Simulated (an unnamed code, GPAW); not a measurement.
**A C5 chain between two Nb chains: relaxation, then transmission at several levels**

Wanted: T(E) of a C5 chain between two Nb chains at a relaxed geometry in two programs, beside the unrelaxed structure.

Main program and level: GPAW 26.7.0 and the unnamed code; unnamed-code plane waves; relaxation of the junction with the lead ends held, in the first sound run; inputs show where later runs differ.

### Step 1. The structure

The cell holds 21 atoms: 16 Nb and 5 C. Its edges and angles: a = 9.000 Å, b = 9.000 Å, c = 43.849 Å, α = 90.0°, β = 90.0°, γ = 90.0°. Regions: left lead, 8 atoms (8 Nb); channel, 5 atoms (5 C); right lead, 8 atoms (8 Nb). Vacuum lies along a and b. The structure is stacked along c, and the current runs across the ab planes.

### Step 2. Relaxation

Transmission follows bond lengths closely, so the atoms between the held lead ends are relaxed first, from a slightly shaken start that lets symmetry break.

input.yaml

```yaml
crystal:
  lattice:
    - [9.0, 0.0, 0.0]
    - [0.0, 9.0, 0.0]
    - [0.0, 0.0, 43.849]
  atoms:
    - { symbol: Nb, position: [0.5, 0.5, 0.0267965062] }
    - { symbol: Nb, position: [0.5, 0.5, 0.0803895186] }
    - { symbol: Nb, position: [0.5, 0.5, 0.133982531] }
    - { symbol: Nb, position: [0.5, 0.5, 0.1875755433] }
    - { symbol: Nb, position: [0.5, 0.5, 0.2411685557] }
    - { symbol: Nb, position: [0.5, 0.5, 0.2947615681] }
    - { symbol: Nb, position: [0.5011959114, 0.505035591, 0.3471324332] }
    - { symbol: Nb, position: [0.505622045, 0.499842276, 0.4014002746] }
    - { symbol: C, position: [0.4973234776, 0.4963906116, 0.4412367589] }
    - { symbol: C, position: [0.5027796139, 0.5019468791, 0.4698772738] }
    - { symbol: C, position: [0.4943506387, 0.4947634596, 0.5010630595] }
    - { symbol: C, position: [0.5032296179, 0.50727738, 0.5288785257] }
    - { symbol: C, position: [0.4965853622, 0.5042842415, 0.5590401566] }
    - { symbol: Nb, position: [0.5007160831, 0.4972670889, 0.5980543093] }
    - { symbol: Nb, position: [0.4995100043, 0.502975117, 0.6517305961] }
    - { symbol: Nb, position: [0.5, 0.5, 0.7052384319] }
    - { symbol: Nb, position: [0.5, 0.5, 0.7588314443] }
    - { symbol: Nb, position: [0.5, 0.5, 0.8124244567] }
    - { symbol: Nb, position: [0.5, 0.5, 0.866017469] }
    - { symbol: Nb, position: [0.5, 0.5, 0.9196104814] }
    - { symbol: Nb, position: [0.5, 0.5, 0.9732034938] }
kpoints:
  mp_grid: { grid: [1, 1, 2] }
hamiltonian:
  xc: pbe
scf:
  occupations: { method: fermi_dirac, width: 0.1 }
relax:
  f_tol: 0.03
  max_steps: 80
  constraints: [{ sites: [0, 1, 2, 3, 4, 5, 15, 16, 17, 18, 19, 20] }]
```

The run is started by

```
dft run input.yaml --threads 4 --pin off --max-ram 8192MiB --backend cpu --events-out ev --progress --plain --runs-dir out
```

Numbers of over 12 decimals in the logs are rounded to 6 here.

Output:

```text
Engine: dft, aarch64-unknown-linux-gnu
Pseudopotentials: kind: paw
Pseudopotential: Nb, paw, valence charge 13, recommended cutoff 420 eV (normal), Nb.paw
Pseudopotential: C, paw, valence charge 4, recommended cutoff 420 eV (normal), C.paw
Functional definition: PBE
  parameter kappa = 0.804
  parameter beta = 0.066725
  exchange = pbe_x(kappa = kappa, mu = beta*pi^2/3)
  correlation = pbe_c(beta = beta)
Crystal: 21 atoms, lattice volume = 3551.769 Å³
Basis set: ecut = 420 eV, 69343 PW (Γ), exchange–correlation on 128×128×600 points (8 copies of the dense FFT grid, shifted against one another)
Bands: 137, of which v1, the nominal top of the filled ones, is band 114 counted from 1 (113 counted from 0)
Symmetry: 1 space group operations
Space group: P1 (ITA 1), of the structure as read, at distance tolerance 1.5e-4 Å
k-points: 2
Non-local potential: Nb, projectors of the file, l = 0: 3, l = 1: 2, l = 2: 2, l = 3: 1
Non-local potential: C, projectors of the file, l = 0: 2, l = 1: 2, l = 2: 1
PAW form: soft (Blöchl's): semilocal exchange-correlation on the pseudo side does not see the compensation charge
PAW one-centre angular grid: Nb, 590 points (default); XC on 64 Gauss nodes
PAW one-centre angular grid: C, 110 points (default); XC on 64 Gauss nodes
Initial density: superposition of atomic densities (neutral atoms: chi_scale 0, normalization atom), corrected by the library's trained network
Initial wavefunctions: pseudopotential atomic-orbital guess
Functional: x = pbe(κ = 0.804, μ = 0.219515), c = pbe(β = 0.066725)
SCF iter   1: F=—  HF=-74013.742055 eV  |F-HF|=—  |Δ(HF+E_count)|=         —  Δρ=8.52e-3  dr2=8.73e0  ethr=1.77e-3  ⟨swp⟩=8.0  Hψ=1129  notcnv=0
preconditioner: auto → LDOS  [metal: Δε(μ)=0.075 eV  Ē_g=2.384 eV  σ=0.100 eV  W_gap=0.18  n_scr=340 (ndim 8)  ℏωp=6.0 eV  f_vac=0.701  D(μ)=42.76/eV (n_scr^D=184)  β→1.0]
SCF iter   2: F=—  HF=-74013.451526 eV  |F-HF|=—  |Δ(HF+E_count)|=   2.91e-1  Δρ=5.54e-3  dr2=1.80e0  ethr=1.77e-3  ⟨swp⟩=3.5  Hψ=467  notcnv=0
SCF iter   3: F=—  HF=-74013.232369 eV  |F-HF|=—  |Δ(HF+E_count)|=   2.19e-1  Δρ=1.76e-3  dr2=5.10e-1  ethr=7.92e-4  ⟨swp⟩=3.5  Hψ=415  notcnv=0
SCF iter   4: F=—  HF=-74013.202106 eV  |F-HF|=—  |Δ(HF+E_count)|=   3.03e-2  Δρ=6.62e-4  dr2=4.62e-2  ethr=2.24e-4  ⟨swp⟩=1.5  Hψ=317  notcnv=0
SCF iter   5: F=—  HF=-74013.199169 eV  |F-HF|=—  |Δ(HF+E_count)|=   2.94e-3  Δρ=2.09e-4  dr2=4.37e-3  ethr=2.02e-5  ⟨swp⟩=2.0  Hψ=330  notcnv=0
SCF iter   6: F=—  HF=-74013.200019 eV  |F-HF|=—  |Δ(HF+E_count)|=   8.50e-4  Δρ=8.63e-5  dr2=7.13e-4  ethr=1.92e-6  ⟨swp⟩=2.0  Hψ=374  notcnv=0
SCF iter   7: F=—  HF=-74013.200062 eV  |F-HF|=—  |Δ(HF+E_count)|=   4.38e-5  Δρ=3.79e-5  dr2=1.94e-4  ethr=3.13e-7  ⟨swp⟩=2.5  Hψ=426  notcnv=0
SCF iter   8: F=—  HF=-74013.200059 eV  |F-HF|=—  |Δ(HF+E_count)|=   3.25e-6  Δρ=1.19e-5  dr2=2.28e-5  ethr=9.87e-9  ⟨swp⟩=5.0  Hψ=1160  notcnv=0
SCF iter   9: F=-74013.200060 eV  HF=-74013.200062 eV  |F-HF|=1.75e-6  |Δ(HF+E_count)|=   2.51e-6  Δρ=4.95e-6  dr2=3.14e-6  ethr=9.87e-9  ⟨swp⟩=4.0  Hψ=748  notcnv=0
SCF 1 converged in 9 iterations: F = -74013.200060 eV  dr2 = 3.14e-6
  greatest PAW one-centre occupation: 0.998 electrons in one spin orbital (limit 2), on the Nb atom at site 7 (counted from 0), in its partial waves of l = 0
relax step   1: F+E_penalty+E_count = -74013.20005994 eV  Δ(F+E_penalty+E_count) = +0.000e0 eV  max|allowed force component| = 8.123e0 eV/Å  Δτ_max = 0.0000 Å  (9 SCF iters, dr2 threshold 2.25e-5 eV, accepted)
Initial density: handed on by an earlier stage of this run
Initial wavefunctions: those handed on with the density
iter 1 solved again at ethr=2.93e-3 eV; its pass at ethr=3.10e-3 eV (dr2=6.67e0 eV) is discarded
SCF iter   1: F=—  HF=-74015.152557 eV  |F-HF|=—  |Δ(HF+E_count)|=         —  Δρ=6.32e-3  dr2=6.76e0  ethr=2.93e-3  ⟨swp⟩=1.0  Hψ=1010  notcnv=0
preconditioner: auto → LDOS  [metal: Δε(μ)=0.023 eV  Ē_g=2.392 eV  σ=0.100 eV  W_gap=0.06  n_scr=340 (ndim 8)  ℏωp=6.0 eV  f_vac=0.700  D(μ)=46.25/eV (n_scr^D=200)  β→1.0]
SCF iter   2: F=—  HF=-74014.841722 eV  |F-HF|=—  |Δ(HF+E_count)|=   3.11e-1  Δρ=2.57e-3  dr2=6.91e-1  ethr=2.93e-3  ⟨swp⟩=2.0  Hψ=418  notcnv=0
SCF iter   3: F=—  HF=-74014.807512 eV  |F-HF|=—  |Δ(HF+E_count)|=   3.42e-2  Δρ=7.78e-4  dr2=5.97e-2  ethr=3.03e-4  ⟨swp⟩=2.0  Hψ=412  notcnv=0
SCF iter   4: F=—  HF=-74014.806229 eV  |F-HF|=—  |Δ(HF+E_count)|=   1.28e-3  Δρ=2.55e-4  dr2=5.63e-3  ethr=2.62e-5  ⟨swp⟩=2.0  Hψ=358  notcnv=0
SCF iter   5: F=—  HF=-74014.806232 eV  |F-HF|=—  |Δ(HF+E_count)|=   2.67e-6  Δρ=1.02e-4  dr2=1.15e-3  ethr=2.47e-6  ⟨swp⟩=2.5  Hψ=400  notcnv=0
SCF iter   6: F=—  HF=-74014.806264 eV  |F-HF|=—  |Δ(HF+E_count)|=   3.17e-5  Δρ=3.18e-5  dr2=1.21e-4  ethr=5.03e-7  ⟨swp⟩=2.0  Hψ=400  notcnv=0
SCF iter   7: F=-74014.806264 eV  HF=-74014.806273 eV  |F-HF|=9.36e-6  |Δ(HF+E_count)|=   9.65e-6  Δρ=1.19e-5  dr2=1.69e-5  ethr=4.39e-8  ⟨swp⟩=4.5  Hψ=1056  notcnv=0
SCF 2 converged in 7 iterations: F = -74014.806264 eV  dr2 = 1.69e-5
  greatest PAW one-centre occupation: 0.998 electrons in one spin orbital (limit 2), on the Nb atom at site 13 (counted from 0), in its partial waves of l = 0
relax step   2: F+E_penalty+E_count = -74014.80626397 eV  Δ(F+E_penalty+E_count) = -1.606e0 eV  max|allowed force component| = 3.773e0 eV/Å  Δτ_max = 0.1459 Å  (7 SCF iters, dr2 threshold 1.00e-4 eV, accepted)
SCF iter   1: F=—  HF=-74016.540866 eV  |F-HF|=—  |Δ(HF+E_count)|=         —  Δρ=1.02e-2  dr2=1.99e1  ethr=3.10e-3  ⟨swp⟩=4.0  Hψ=797  notcnv=0
preconditioner: auto → LDOS  [metal: Δε(μ)=0.037 eV  Ē_g=2.438 eV  σ=0.100 eV  W_gap=0.09  n_scr=340 (ndim 8)  ℏωp=6.0 eV  f_vac=0.701  D(μ)=42.56/eV (n_scr^D=184)  β→1.0]
SCF iter   2: F=—  HF=-74016.152312 eV  |F-HF|=—  |Δ(HF+E_count)|=   3.89e-1  Δρ=8.37e-3  dr2=2.16e1  ethr=3.10e-3  ⟨swp⟩=2.5  Hψ=465  notcnv=0
SCF iter   3: F=—  HF=-74015.638792 eV  |F-HF|=—  |Δ(HF+E_count)|=   5.14e-1  Δρ=1.75e-3  dr2=4.39e-1  ethr=3.10e-3  ⟨swp⟩=2.0  Hψ=416  notcnv=0
SCF iter   4: F=—  HF=-74015.620790 eV  |F-HF|=—  |Δ(HF+E_count)|=   1.80e-2  Δρ=5.64e-4  dr2=3.29e-2  ethr=1.93e-4  ⟨swp⟩=1.5  Hψ=296  notcnv=0
SCF iter   5: F=—  HF=-74015.621677 eV  |F-HF|=—  |Δ(HF+E_count)|=   8.87e-4  Δρ=2.56e-4  dr2=7.79e-3  ethr=1.44e-5  ⟨swp⟩=2.0  Hψ=399  notcnv=0
SCF iter   6: F=—  HF=-74015.621608 eV  |F-HF|=—  |Δ(HF+E_count)|=   6.95e-5  Δρ=1.09e-4  dr2=1.37e-3  ethr=3.42e-6  ⟨swp⟩=2.0  Hψ=394  notcnv=0
SCF iter   7: F=—  HF=-74015.621616 eV  |F-HF|=—  |Δ(HF+E_count)|=   8.23e-6  Δρ=4.08e-5  dr2=1.56e-4  ethr=6.00e-7  ⟨swp⟩=2.5  Hψ=388  notcnv=0
[...]
relax step  23: F+E_penalty+E_count = -74018.56963333 eV  Δ(F+E_penalty+E_count) = -2.349e-2 eV  max|allowed force component| = 3.874e-1 eV/Å  Δτ_max = 0.0996 Å  (8 SCF iters, dr2 threshold 3.93e-5 eV, accepted)
relax step  24: F+E_penalty+E_count = -74018.57188604 eV  Δ(F+E_penalty+E_count) = -2.253e-3 eV  max|allowed force component| = 3.372e-1 eV/Å  Δτ_max = 0.0557 Å  (5 SCF iters, dr2 threshold 1.00e-4 eV, accepted)
relax step  25: F+E_penalty+E_count = -74018.57375534 eV  Δ(F+E_penalty+E_count) = -1.869e-3 eV  max|allowed force component| = 1.499e-2 eV/Å  Δτ_max = 0.0514 Å  (5 SCF iters, dr2 threshold 8.62e-5 eV, accepted)
relax step  26: F+E_penalty+E_count = -74018.57379546 eV  Δ(F+E_penalty+E_count) = -4.012e-5 eV  max|allowed force component| = 1.446e-2 eV/Å  Δτ_max = 0.0000 Å  (7 SCF iters, accepted)
relax step  27: F+E_penalty+E_count = -74018.56693092 eV  Δ(F+E_penalty+E_count) = +6.865e-3 eV  max|allowed force component| = 6.070e-1 eV/Å  Δτ_max = 0.1956 Å  (12 SCF iters, rejected (line search))
relax step  28: F+E_penalty+E_count = -74018.57512773 eV  Δ(F+E_penalty+E_count) = -1.332e-3 eV  max|allowed force component| = 8.448e-2 eV/Å  Δτ_max = 0.0511 Å  (11 SCF iters, accepted)
relax step  29: F+E_penalty+E_count = -74018.57768690 eV  Δ(F+E_penalty+E_count) = -2.559e-3 eV  max|allowed force component| = 1.588e-1 eV/Å  Δτ_max = 0.0981 Å  (9 SCF iters, dr2 threshold 6.65e-6 eV, accepted)
relax step  30: F+E_penalty+E_count = -74018.57458534 eV  Δ(F+E_penalty+E_count) = +3.102e-3 eV  max|allowed force component| = 5.838e-1 eV/Å  Δτ_max = 0.1396 Å  (8 SCF iters, dr2 threshold 2.52e-5 eV, rejected (line search))
relax step  31: F+E_penalty+E_count = -74018.58203656 eV  Δ(F+E_penalty+E_count) = -4.350e-3 eV  max|allowed force component| = 1.305e-1 eV/Å  Δτ_max = 0.0698 Å  (11 SCF iters, accepted)
relax step  32: F+E_penalty+E_count = -74018.58673212 eV  Δ(F+E_penalty+E_count) = -4.696e-3 eV  max|allowed force component| = 1.173e-1 eV/Å  Δτ_max = 0.0741 Å  (8 SCF iters, dr2 threshold 1.15e-5 eV, accepted)
relax step  33: F+E_penalty+E_count = -74018.59166068 eV  Δ(F+E_penalty+E_count) = -4.929e-3 eV  max|allowed force component| = 2.918e-1 eV/Å  Δτ_max = 0.1123 Å  (7 SCF iters, dr2 threshold 9.29e-6 eV, accepted)
relax step  34: F+E_penalty+E_count = -74018.59922357 eV  Δ(F+E_penalty+E_count) = -7.563e-3 eV  max|allowed force component| = 6.034e-2 eV/Å  Δτ_max = 0.1688 Å  (8 SCF iters, dr2 threshold 6.87e-5 eV, accepted)
SCF iter   1: F=—  HF=-74018.602269 eV  |F-HF|=—  |Δ(HF+E_count)|=         —  Δρ=7.28e-4  dr2=5.12e-2  ethr=2.99e-5  ⟨swp⟩=2.0  Hψ=606  notcnv=0
preconditioner: auto → LDOS  [metal: Δε(μ)=0.057 eV  Ē_g=2.413 eV  σ=0.100 eV  W_gap=0.14  n_scr=340 (ndim 8)  ℏωp=6.0 eV  f_vac=0.696  D(μ)=47.73/eV (n_scr^D=200)  β→1.0]
SCF iter   2: F=—  HF=-74018.600579 eV  |F-HF|=—  |Δ(HF+E_count)|=   1.69e-3  Δρ=4.27e-4  dr2=1.21e-2  ethr=2.25e-5  ⟨swp⟩=2.0  Hψ=481  notcnv=0
SCF iter   3: F=—  HF=-74018.599877 eV  |F-HF|=—  |Δ(HF+E_count)|=   7.02e-4  Δρ=2.85e-4  dr2=6.88e-3  ethr=5.32e-6  ⟨swp⟩=3.0  Hψ=454  notcnv=0
SCF iter   4: F=—  HF=-74018.599344 eV  |F-HF|=—  |Δ(HF+E_count)|=   5.33e-4  Δρ=1.52e-4  dr2=2.70e-3  ethr=3.02e-6  ⟨swp⟩=2.0  Hψ=372  notcnv=0
SCF iter   5: F=—  HF=-74018.599245 eV  |F-HF|=—  |Δ(HF+E_count)|=   9.86e-5  Δρ=8.59e-5  dr2=6.60e-4  ethr=1.18e-6  ⟨swp⟩=2.0  Hψ=368  notcnv=0
SCF iter   6: F=—  HF=-74018.599195 eV  |F-HF|=—  |Δ(HF+E_count)|=   4.97e-5  Δρ=3.27e-5  dr2=8.61e-5  ethr=2.89e-7  ⟨swp⟩=2.0  Hψ=374  notcnv=0
SCF iter   7: F=—  HF=-74018.599532 eV  |F-HF|=—  |Δ(HF+E_count)|=   3.37e-4  Δρ=1.08e-5  dr2=1.15e-5  ethr=3.77e-8  ⟨swp⟩=2.0  Hψ=378  notcnv=0
SCF iter   8: F=—  HF=-74018.599535 eV  |F-HF|=—  |Δ(HF+E_count)|=   2.61e-6  Δρ=4.44e-6  dr2=1.99e-6  ethr=5.05e-9  ⟨swp⟩=3.0  Hψ=415  notcnv=0
SCF iter   9: F=—  HF=-74018.599535 eV  |F-HF|=—  |Δ(HF+E_count)|=   5.45e-7  Δρ=1.32e-6  dr2=1.49e-7  ethr=8.73e-10  ⟨swp⟩=2.5  Hψ=393  notcnv=0
SCF iter  10: F=-74018.599535 eV  HF=-74018.599535 eV  |F-HF|=2.36e-9  |Δ(HF+E_count)|=   1.93e-8  Δρ=5.28e-7  dr2=1.94e-8  ethr=4.39e-11  ⟨swp⟩=5.0  Hψ=903  notcnv=0
SCF 35 converged in 10 iterations: F = -74018.599535 eV  dr2 = 1.94e-8
relax step  35: F+E_penalty+E_count = -74018.59953514 eV  Δ(F+E_penalty+E_count) = -3.116e-4 eV  max|allowed force component| = 1.400e-2 eV/Å  Δτ_max = 0.0279 Å  (10 SCF iters, accepted)
SCF converged after 10 iterations
Free energy (F): -74018.599535 eV
Harris-Foulkes:  -74018.599535 eV  (|F-HF|=2.36e-9)
Internal energy: -74017.058763 eV  (E = F + TS)
E sigma→0 (E₀):  -74017.829149 eV
Entropy (-TS):   -1.540772 eV (-73.370 meV/atom)
Fermi energy:    -2.130751 eV
--- Per-component energies (eV) ---
  E_band       = -5449.511966
  E_kinetic    = 6730.536555
  E_local      = -52018.062646  (includes V_loc(G=0)·N_el)
  E_nonlocal   = 2138.924276
  E_hartree    = 21545.563966
  E_xc         = -2978.509696
  E_vxc        = -3608.927896  (∫ρ·V_xc dr)
  E_paw        = -49694.174493  (= ΣΔE_a)
  E_vpaw       = -1783.108155  (= ΣTr[D̂ρ^β])
  E_aug_tail   = 0.000152  (compensation charges beyond the density's cutoff)
  E_ewald      = 258.663122
  E_smearing   = -1.540772  (= −TS)
  E_closure    = 0.000000  (closes the sum)
  Σ components = -74018.599535   (vs F -74018.599535, Δ=0.00e0)
--- Forces (eV/Å), atoms counted from 1 ---
  atom   1  Nb     0.00380075     0.00005928     0.40255347
  atom   2  Nb    -0.00650951    -0.00005924    -0.60212678
  atom   3  Nb     0.00744985     0.00005389     0.95952050
  atom   4  Nb    -0.00761059    -0.00002690    -1.76634522
  atom   5  Nb     0.00602495    -0.00001028     3.90242098
  atom   6  Nb    -0.00216315    -0.00002715    -2.69664644
  atom   7  Nb     0.00032808    -0.00042043     0.00460113
  atom   8  Nb    -0.00028774     0.00065590     0.00143644
  atom   9  C      0.00023062    -0.00001121    -0.00286556
  atom  10  C      0.00022498    -0.00063297     0.00160776
  atom  11  C     -0.00081377     0.00043905     0.01249284
  atom  12  C     -0.00014512     0.00081844    -0.01399957
  atom  13  C     -0.00066498     0.00028581    -0.00872180
  atom  14  Nb    -0.00035465     0.00093039    -0.00083013
  atom  15  Nb    -0.00331307    -0.00304791    -0.00024662
  atom  16  Nb     0.00335783     0.00126300     0.64041199
  atom  17  Nb     0.00258188    -0.00018380    -1.14027581
  atom  18  Nb    -0.00378112    -0.00001068     0.84340863
  atom  19  Nb     0.00516407    -0.00000883    -0.59180829
  atom  20  Nb    -0.00184425     0.00001925     0.44081924
  atom  21  Nb    -0.00169122    -0.00003064    -0.38534424
  max |Σ_I F_I| component: 6.25e-5 eV/Å
--- Relaxed structure (35 steps of the walk, 33 accepted, 0 SCFs on fresh bases) ---
  F+E_penalty+E_count = -74018.59953514 eV   max|allowed force component| = 1.400e-2 eV/Å
  atoms:
    - { symbol: Nb, position: [0.5, 0.5, 0.026797] }
    - { symbol: Nb, position: [0.5, 0.5, 0.0803895186] }
    - { symbol: Nb, position: [0.5, 0.5, 0.133982531] }
    - { symbol: Nb, position: [0.5, 0.5, 0.187576] }
    - { symbol: Nb, position: [0.5, 0.5, 0.2411685557] }
    - { symbol: Nb, position: [0.5, 0.5, 0.294762] }
    - { symbol: Nb, position: [0.500567, 0.499925, 0.396472] }
    - { symbol: Nb, position: [0.500688, 0.499837, 0.442265] }
    - { symbol: C, position: [0.500578, 0.499858, 0.492583] }
    - { symbol: C, position: [0.500236, 0.499878, 0.521260] }
    - { symbol: C, position: [0.499597, 0.499893, 0.551880] }
    - { symbol: C, position: [0.498592, 0.499946, 0.580622] }
    - { symbol: C, position: [0.496141, 0.500049, 0.611421] }
    - { symbol: Nb, position: [0.490557, 0.373101, 0.651141] }
    - { symbol: Nb, position: [0.492253, 0.627120, 0.651126] }
    - { symbol: Nb, position: [0.5, 0.5, 0.7052384319] }
    - { symbol: Nb, position: [0.5, 0.5, 0.7588314443] }
    - { symbol: Nb, position: [0.5, 0.5, 0.8124244567] }
    - { symbol: Nb, position: [0.5, 0.5, 0.866017] }
    - { symbol: Nb, position: [0.5, 0.5, 0.919610] }
    - { symbol: Nb, position: [0.5, 0.5, 0.9732034938] }
```

It took 17 min on 4 threads of Arm Neoverse N1, shared host; peak memory 4.9 GiB; 68 min of CPU time.

The steps of the relaxation (22 of 35):

```csv
step,energy less that of the first step (eV),largest force component (eV/Å)
1,0.0000,8.1226
3,-2.4216,1.6432
4,-2.9289,1.5897
6,-3.6758,1.4327
7,-3.8489,0.6975
9,-4.0475,0.3156
11,-4.2360,0.9573
12,-4.3410,1.1521
14,-4.5507,0.4149
16,-4.7046,0.6126
17,-4.8248,0.7096
19,-5.1727,0.5013
20,-5.2919,0.5437
22,-5.3461,0.3129
24,-5.3718,0.3372
25,-5.3737,0.0150
27,-5.3669,0.6070
29,-5.3776,0.1588
30,-5.3745,0.5838
32,-5.3867,0.1173
33,-5.3916,0.2918
35,-5.3995,0.0140
```

Relaxation steps 27, 30 were tried and not accepted.

The atoms that moved most (Å):

```csv
atom,dx,dy,dz,length
Nb14,-0.091,-1.117,2.328,2.584
C13,-0.004,-0.038,2.297,2.297
C12,-0.042,-0.066,2.269,2.270
C10,-0.023,-0.019,2.253,2.253
C9,0.029,0.031,2.251,2.252
C11,0.047,0.046,2.228,2.229
Nb7,-0.006,-0.046,2.163,2.164
Nb8,-0.044,0.000,1.792,1.792
```

This step gave:

```yaml
free_energy: -74018.5995 eV
smearing_term_ts: 1.541 eV
symmetry_operations: 1
```

The relaxation lowered the energy of the cell by 5.40 eV.

(Continued in part 2 of 3.)

[Logs are printed without paths, hosts, clocks, repeated set-up lines and the standing remarks that a program may print on its own settings, such as how far it seeks lower states.]

[Hosts, paths, dates, database ids (printed as entryN), source tags and the programs' standing remarks are cut or masked in the printed files.]
